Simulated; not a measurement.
# KAg (built on the sites of a database entry of CsAu): cost and accuracy of phonon frequencies

Which level is worth its cost for the vibrations of KAg (built on the sites of a database entry of CsAu)?

Program: an electronic-structure code. Level of theory: DFT PBEsol, scalar-relativistic, plane waves, PAW, in the first sound run; inputs show where later runs differ. Results are calculated unless marked as measured.

Report form: the programs' logs are mostly left out.

The structure was built from a prototype and need not be the compound's stable phase.

## Step 1: Starting point

It takes space group Pm-3m (No. 221, cubic). Conventional cell: a = 3.826 Å, b = 3.826 Å, c = 3.826 Å, α = 90.00°, β = 90.00°, γ = 90.00°. K has 8 Ag at 3.31 Å nearest. Ag has 8 K at 3.31 Å nearest. Farther neighbours are not listed.

## Step 2: Bringing the structure to rest, k-mesh 12×12×12

The cell and atoms are relaxed, since residual forces and stress would shift the frequencies.

Input file input.yaml:

```yaml
crystal:
  lattice:
    - [3.82633, 0.0, 0.0]
    - [0.0, 3.82633, 0.0]
    - [0.0, 0.0, 3.82633]
  atoms:
    - { symbol: K, position: [0.5, 0.5, 0.5] }
    - { symbol: Ag, position: [0.0, 0.0, 0.0] }
kpoints:
  mp_grid: { grid: [12, 12, 12] }
hamiltonian:
  xc: pbesol
scf:
  occupations: { method: gaussian, width: 0.1 }
output:
  forces: true
  stress: true
  eigenvalues: true
  write_density: true
  write_potential: true
  elf: true
  volumetric_format: npy
relax:
  adjacent_minimum: "off"
  f_tol: 0.005
  max_steps: 80
  cell: { stress_tol: 0.05 }
```

Run with:

```bash
> dft run input.yaml --threads 8 --pin off --max-ram 14336MiB --backend cpu --events-out ev --progress --plain --runs-dir out
```

Wall time 3.4 s (8 threads of Arm Neoverse V2, shared host); peak memory 0.46 GiB; 23 s of CPU time.

Step by step:

```
step  energy less that of the first step (eV)  largest force component (eV/Å)  pressure (GPa)  volume (Å³)
   1                                   0.0000                          0.0000            2.24        56.02
   2                                  -0.0310                          0.0000            1.13        59.04
   3                                  -0.0442                          0.0000            0.19        62.46
   4                                  -0.0446                          0.0000            0.02        63.19
  5*                                  -0.0450                          0.0000            0.01        63.19
```

Relaxation steps marked * repeat the geometry before them on a plane-wave basis chosen anew for their cell, so energy and pressure can jump there.

Forces are held to the 48 operations that the run works with; a distortion that breaks them can't arise in this run.

```
conventional cell, symmetrised  before  after   change
                         a (Å)   3.826  3.983   +4.1 %
                         b (Å)   3.826  3.983   +4.1 %
                         c (Å)   3.826  3.983   +4.1 %
              volume (Å³/atom)   28.01  31.60  +12.8 %
```

Final coordinates:

```xyz
2
Lattice="3.9831 0.0000 0.0000 0.0000 3.9831 0.0000 0.0000 0.0000 3.9831" Properties=species:S:1:pos:R:3 pbc="T T T"
K     1.9915    1.9915    1.9915
Ag    0.0000    0.0000    0.0000
```

Numbers from this step:

```yaml
pressure: 0.01471 GPa
volume_per_atom: 31.60 Å³
gap_on_the_k_mesh: 0 eV
```

Electrostatic potential energy in the ac plane at fractional y = 0.500, with atoms of K within 0.2 Å of it. With pseudopotentials it is smooth inside the atoms' cores, unlike the true potential.

Ten even steps from '_' (-41 eV) to '@' (10 eV), each cell a mean:
```
@@@@@@@@@@@@@@@@@@@@@@@@@@@@
@@@@@@@@@@@@@@@@@@@@@@@@@@@@
@@@@@@@@@@@@%%%%%%@@@@@@@@@@
@@@@@@@@%%####**##%%@@@@@@@@
@@@@@@%%##++--::--**%%@@@@@@
@@@@@@%%**::______--##%%@@@@
@@@@@@%%++..______::**%%@@@@
@@@@@@%%**::______--##%%@@@@
@@@@@@%%##==::..::++##@@@@@@
@@@@@@@@%%##**++**##%%@@@@@@
@@@@@@@@@@%%%%%%%%%%@@@@@@@@
@@@@@@@@@@@@@@@@@@@@@@@@@@@@
@@@@@@@@@@@@@@@@@@@@@@@@@@@@
@@@@@@@@@@@@@@@@@@@@@@@@@@@@
```
Columns run along a (4.0 Å; values clipped at the 3rd and 97th percentile), rows up along c (4.0 Å). Atoms in or near the plane, at fractional coordinates: K at (0.50, 0.50).

Valence density in the ac plane at fractional y = 0.500, with atoms of K within 0.2 Å of it. It is the smooth field of the valence electrons, not physical close to the nuclei.

Ten even steps from '_' (0.0 e/Å³) to '@' (4.2 e/Å³), each cell a mean:
```
____________________________
____________________________
____________________________
____________......__________
__________::==++==::________
________::++%%@@%%==..______
________::##@@@@@@++..______
________::**@@@@%%==..______
________..--**##++::________
__________..::::::__________
____________________________
____________________________
____________________________
____________________________
```
Columns run along a (4.0 Å), rows up along c (4.0 Å). Atoms in or near the plane, at fractional coordinates: K at (0.50, 0.50).

ELF in the ac plane at fractional y = 0.500, with atoms of K within 0.2 Å of it. It is the smooth field of the valence electrons, not physical close to the nuclei.

Ten even steps from '_' (0.02) to '@' (0.87), each cell a mean:
```
........______________......
......__________________....
....______::--==--..______..
________--**%%%%%%++::______
______::##@@@@@@@@@@++..____
______==@@@@@@%%@@@@%%--____
____..++@@@@%%**%%@@%%==____
______++@@@@@@%%@@@@%%--____
______--%%@@@@@@@@@@**::____
______..==%%@@@@@@##--______
..______..--++++==::______..
....__________..________....
......________________......
........______________......
```
Columns run along a (4.0 Å), rows up along c (4.0 Å). Atoms in or near the plane, at fractional coordinates: K at (0.50, 0.50).

In this step the volume went from 28.01 to 31.60 Å³/atom.

## Step 3: Relaxation, k-mesh 10×10×10

The relaxation is repeated from its end, on the mesh and smearing that suit the cell and gap now reached.

input.yaml, the sections that differ from step 2:

```yaml
crystal:
  lattice:
    - [3.9830817491, 0.0, 0.0]
    - [0.0, 3.9830817491, 0.0]
    - [0.0, 0.0, 3.9830817491]
  atoms:
    - { symbol: K, position: [0.5, 0.5, 0.5] }
    - { symbol: Ag, position: [0.0, 0.0, 0.0] }
kpoints:
  mp_grid: { grid: [10, 10, 10] }
# hamiltonian, scf, output, relax: as in step 2
```

Wall time 1.2 s (8 threads); peak memory 0.41 GiB; 7.3 s of CPU time.

Little changed from the start: no atom moved by 0.005 Å and no cell edge by 0.1 %.

This step gave:

| Property | Result |
| --- | --- |
| pressure | 0.01054 GPa |

In this step the volume went from 31.60 to 31.60 Å³/atom.

## Step 4: Tight relaxation

Phonons need a cell at rest on their own settings, so the relaxation is repeated with tight tolerances on forces and stress, using the mesh and the filling of the phonon run that follows.

input.yaml, the sections that differ from step 3:

```yaml
scf:
  occupations: { method: methfessel_paxton, width: 0.2 }
output:
  forces: true
  stress: true
  eigenvalues: true
relax:
  adjacent_minimum: "off"
  f_tol: 0.001
  max_steps: 60
  cell: { stress_tol: 0.01 }
# crystal, kpoints, hamiltonian: as in step 3
```

The job ended after 1.2 s (8 threads; peak memory 0.41 GiB; 7 s of CPU time).

Little changed from the start: no atom moved by 0.005 Å and no cell edge by 0.1 %.

This step gave:

```yaml
pressure: 0.008920 GPa
```

The forces vanish by symmetry and the pressure is 0.009 GPa, within the tolerances set. The cell now holds 31.60 Å³/atom.

## Step 5: Phonons at this level, cutoff 420 eV, level PBEsol, PAW

Phonons at the base level, against which the other rungs are read.

input.yaml, the sections that differ from step 4:

```yaml
output:
  eigenvalues: true
phonons:
  method: dfpt
  qmesh: [2, 2, 2]
  temperatures: { t_max: 1000, t_step: 50 }
  qpath:
    path:
      - [[0.0, 0.0, 0.0], [0.0, 0.5, 0.0], [0.5, 0.5, 0.0], [0.0, 0.0, 0.0], [0.5, 0.5, 0.5], [0.0, 0.5, 0.0]]
      - [[0.5, 0.5, 0.5], [0.5, 0.5, 0.0]]
    npoints: 10
# crystal, kpoints, hamiltonian, scf: as in step 4
# relax: removed
```

Run time: 25 s. Hardware: 8 threads; peak memory 0.87 GiB; 3.1 min of CPU time.

This step gave:

* sum-rule residual before enforcement: 9.10e-5 eV/Å²
* lowest frequency on the path: -25.67 cm⁻¹
* point group: m-3m
* highest frequency on the path or at a solved wavevector: 131.7 cm⁻¹
* highest optical mode at the zone centre (no LO-TO term): 105.3 cm⁻¹
* lowest optical zone-centre mode: 105.3 cm⁻¹
* lowest mode on the q mesh (acoustic modes at Γ apart): -25.67 cm⁻¹

Patterns of degenerate modes are one choice out of their space. Modes at Γ, with each element's share of the kinetic energy:

```
mode  frequency (cm⁻¹)  symmetry  K %  Ag %
   1               0.0  acoustic   27    73
   2               0.0  acoustic   27    73
   3               0.0  acoustic   27    73
   4             105.3       T1u   73    27
   5             105.3       T1u   73    27
   6             105.3       T1u   73    27
```

Displacements in mode 6 (105.3 cm⁻¹), the largest set to 1:
```
K1   0.00  0.10  1.00
Ag2  0.00 -0.04 -0.36
```

Interpolated from a 2×2×2 q mesh, rough between the solved points. Phonon branches along the path, in cm⁻¹:

```
    point  branch 1  branch 2  branch 3  branch 4  branch 5  branch 6
        Γ         0         0         0       105       105       105
  halfway        32        35        35        98        98       117
        X        33        56        56        87        87       132
  halfway        -8        35        57        86       109       128
        M       -26       -26        58        84       125       125
  halfway        -1        45        46        93       108       118
        Γ         0         0         0       105       105       105
  halfway        31        31        42       108       112       112
        R        33        33        33       120       120       120
  halfway        -9        36        46       104       109       126
        X        33        56        56        87        87       132
jump to R        33        33        33       120       120       120
  halfway        13        13        47       104       123       123
        M       -26       -26        58        84       125       125
```

Acoustic zeros apart, the lowest mode solved is imaginary, 25.7i cm⁻¹, so the energy falls along it.

## Step 6: Relaxation at the next level, cutoff 420 eV, k-mesh 10×10×10

LDA is the simplest rung. It overbinds, so a smaller cell is to be expected. The cell is relaxed at this level first, starting from the base cell; the level goes from PBEsol, PAW to LDA, PAW.

This step: DFT LDA, scalar-relativistic, plane waves, PAW.

input.yaml, the sections that differ from step 5:

```yaml
hamiltonian:
  xc: lda
output:
  forces: true
  stress: true
  eigenvalues: true
relax:
  adjacent_minimum: "off"
  f_tol: 0.001
  max_steps: 60
  cell: { stress_tol: 0.01 }
# crystal, kpoints, scf: as in step 5
# phonons: removed
```

Run time: 3 s. Hardware: 8 threads; peak memory 0.4 GiB.

The steps of the relaxation:

```
step  energy less that of the first step (eV)  largest force component (eV/Å)  pressure (GPa)  volume (Å³)
   1                                   0.0000                          0.0000           -1.48        63.19
   2                                  -0.0181                          0.0000           -1.03        60.91
   3                                  -0.0305                          0.0000            0.28        56.30
   4                                  -0.0312                          0.0000           -0.03        57.23
   5                                  -0.0312                          0.0000            0.00        57.13
  6*                                  -0.0309                          0.0000            0.00        57.13
```

Relaxation steps marked * repeat the geometry before them on a plane-wave basis chosen anew for their cell, so energy and pressure can jump there.

Forces are held to the 48 operations that the run works with; a distortion that breaks them can't arise in this run.

```
conventional cell, symmetrised  before  after  change
                         a (Å)   3.983  3.851  -3.3 %
                         b (Å)   3.983  3.851  -3.3 %
                         c (Å)   3.983  3.851  -3.3 %
              volume (Å³/atom)   31.60  28.57  -9.6 %
```

Final coordinates:

```xyz
2
Lattice="3.8515 0.0000 0.0000 0.0000 3.8515 0.0000 0.0000 0.0000 3.8515" Properties=species:S:1:pos:R:3 pbc="T T T"
K     1.9257    1.9257    1.9257
Ag    0.0000    0.0000    0.0000
```

Numbers from this step:

- pressure: -0.001398 GPa
- volume per atom: 28.57 Å³

The volume is 28.57 Å³/atom, -9.6 % against the base level.

## Step 7: Phonons at this level, cutoff 420 eV, level LDA, PAW

Phonons at this level's own cell.

Input file input.yaml:

```yaml
crystal:
  lattice:
    - [3.8514610835, 0.0, 0.0]
    - [0.0, 3.8514610835, 0.0]
    - [0.0, 0.0, 3.8514610835]
  atoms:
    - { symbol: K, position: [0.5, 0.5, 0.5] }
    - { symbol: Ag, position: [0.0, 0.0, 0.0] }
kpoints:
  mp_grid: { grid: [10, 10, 10] }
hamiltonian:
  xc: lda
scf:
  occupations: { method: methfessel_paxton, width: 0.2 }
output:
  eigenvalues: true
phonons:
  method: dfpt
  qmesh: [2, 2, 2]
  temperatures: { t_max: 1000, t_step: 50 }
  qpath:
    path:
      - [[0.0, 0.0, 0.0], [0.0, 0.5, 0.0], [0.5, 0.5, 0.0], [0.0, 0.0, 0.0], [0.5, 0.5, 0.5], [0.0, 0.5, 0.0]]
      - [[0.5, 0.5, 0.5], [0.5, 0.5, 0.0]]
    npoints: 10
```

Wall time 22 s (8 threads); peak memory 0.8 GiB.

Patterns of degenerate modes are one choice out of their space. Modes at Γ, with each element's share of the kinetic energy:

```
mode  frequency (cm⁻¹)  symmetry  K %  Ag %
   1               0.0  acoustic   27    73
   2               0.0  acoustic   27    73
   3               0.0  acoustic   27    73
   4             117.0       T1u   73    27
   5             117.0       T1u   73    27
   6             117.0       T1u   73    27
```

The highest optical mode at the zone centre (no LO-TO term) is 117.0 cm⁻¹, +11.6 cm⁻¹ against the base run, at a volume -9.6 % from the base. Acoustic zeros apart, the lowest mode solved is imaginary, 34.0i cm⁻¹, so the energy falls along it.

## Step 8: Relaxation at the next level, cutoff 420 eV, k-mesh 10×10×10 (run 2)

PBE is the common GGA; it tends to give cells a little large. The cell is relaxed at this level first, starting from the base cell; the level goes from PBEsol, PAW to PBE, PAW.

This step: DFT PBE, scalar-relativistic, plane waves, PAW.

input.yaml, the sections that differ from step 7:

```yaml
crystal:
  lattice:
    - [3.9830817491, 0.0, 0.0]
    - [0.0, 3.9830817491, 0.0]
    - [0.0, 0.0, 3.9830817491]
  atoms:
    - { symbol: K, position: [0.5, 0.5, 0.5] }
    - { symbol: Ag, position: [0.0, 0.0, 0.0] }
hamiltonian:
  xc: pbe
output:
  forces: true
  stress: true
  eigenvalues: true
relax:
  adjacent_minimum: "off"
  f_tol: 0.001
  max_steps: 60
  cell: { stress_tol: 0.01 }
# kpoints, scf: as in step 7
# phonons: removed
```

Wall time 4.1 s (8 threads); peak memory 0.43 GiB; 26 s of CPU time.

Step by step:

```
step  energy less that of the first step (eV)  largest force component (eV/Å)  pressure (GPa)  volume (Å³)
   1                                   0.0000                          0.0000            1.49        63.19
   2                                  -0.0171                          0.0000            0.90        65.54
   3                                  -0.0288                          0.0000            0.13        69.47
   4                                  -0.0290                          0.0000            0.01        70.18
   5                                  -0.0290                          0.0000            0.00        70.27
  6*                                  -0.0296                          0.0000           -0.01        70.27
   7                                  -0.0296                          0.0000            0.00        70.20
  8*                                  -0.0296                          0.0000            0.00        70.20
```

Relaxation steps marked * repeat the geometry before them on a plane-wave basis chosen anew for their cell, so energy and pressure can jump there.

Forces are held to the 48 operations that the run works with; a distortion that breaks them can't arise in this run.

```
conventional cell, symmetrised  before  after   change
                         a (Å)   3.983  4.125   +3.6 %
                         b (Å)   3.983  4.125   +3.6 %
                         c (Å)   3.983  4.125   +3.6 %
              volume (Å³/atom)   31.60  35.10  +11.1 %
```

Final coordinates:

```cif
data_structure
_symmetry_space_group_name_H-M 'P 1'
_symmetry_Int_Tables_number 1
_cell_length_a 4.1252
_cell_length_b 4.1252
_cell_length_c 4.1252
_cell_angle_alpha 90.000
_cell_angle_beta 90.000
_cell_angle_gamma 90.000
_cell_volume 70.20
loop_
_atom_site_label
_atom_site_type_symbol
_atom_site_fract_x
_atom_site_fract_y
_atom_site_fract_z
_atom_site_occupancy
K1 K 0.50000 0.50000 0.50000 1
Ag2 Ag 0.00000 0.00000 0.00000 1
```

The volume is 35.10 Å³/atom, +11.1 % against the base level.

## Step 9: Phonons at this level, cutoff 420 eV, level PBE, PAW

Input file input.yaml:

```yaml
crystal:
  lattice:
    - [4.1251979796, 0.0, 0.0]
    - [0.0, 4.1251979796, 0.0]
    - [0.0, 0.0, 4.1251979796]
  atoms:
    - { symbol: K, position: [0.5, 0.5, 0.5] }
    - { symbol: Ag, position: [0.0, 0.0, 0.0] }
kpoints:
  mp_grid: { grid: [10, 10, 10] }
hamiltonian:
  xc: pbe
scf:
  occupations: { method: methfessel_paxton, width: 0.2 }
output:
  eigenvalues: true
phonons:
  method: dfpt
  qmesh: [2, 2, 2]
  temperatures: { t_max: 1000, t_step: 50 }
  qpath:
    path:
      - [[0.0, 0.0, 0.0], [0.0, 0.5, 0.0], [0.5, 0.5, 0.0], [0.0, 0.0, 0.0], [0.5, 0.5, 0.5], [0.0, 0.5, 0.0]]
      - [[0.5, 0.5, 0.5], [0.5, 0.5, 0.0]]
    npoints: 10
```

Run time: 26 s. Hardware: 8 threads; peak memory 0.93 GiB.

Patterns of degenerate modes are one choice out of their space. The modes at Γ (shares of kinetic energy by element, %):

```
mode  frequency (cm⁻¹)  symmetry  K %  Ag %
   1               0.0  acoustic   27    73
   2               0.0  acoustic   27    73
   3               0.0  acoustic   27    73
   4              92.6       T1u   73    27
   5              92.6       T1u   73    27
   6              92.6       T1u   73    27
```

The highest optical mode at the zone centre (no LO-TO term) is 92.6 cm⁻¹, -12.7 cm⁻¹ against the base run, at a volume +11.1 % from the base. Acoustic zeros apart, the lowest mode solved is slightly imaginary, 1.8i cm⁻¹, too near zero to call.

[end of part 1 of 2]

[Logs are printed without paths, hosts, clocks, repeated set-up lines and the standing remarks that a program may print on its own settings, such as how far it seeks lower states.]

[Hosts, paths, dates, database ids (printed as entryN), source tags and the programs' standing remarks are cut or masked in the printed files.]
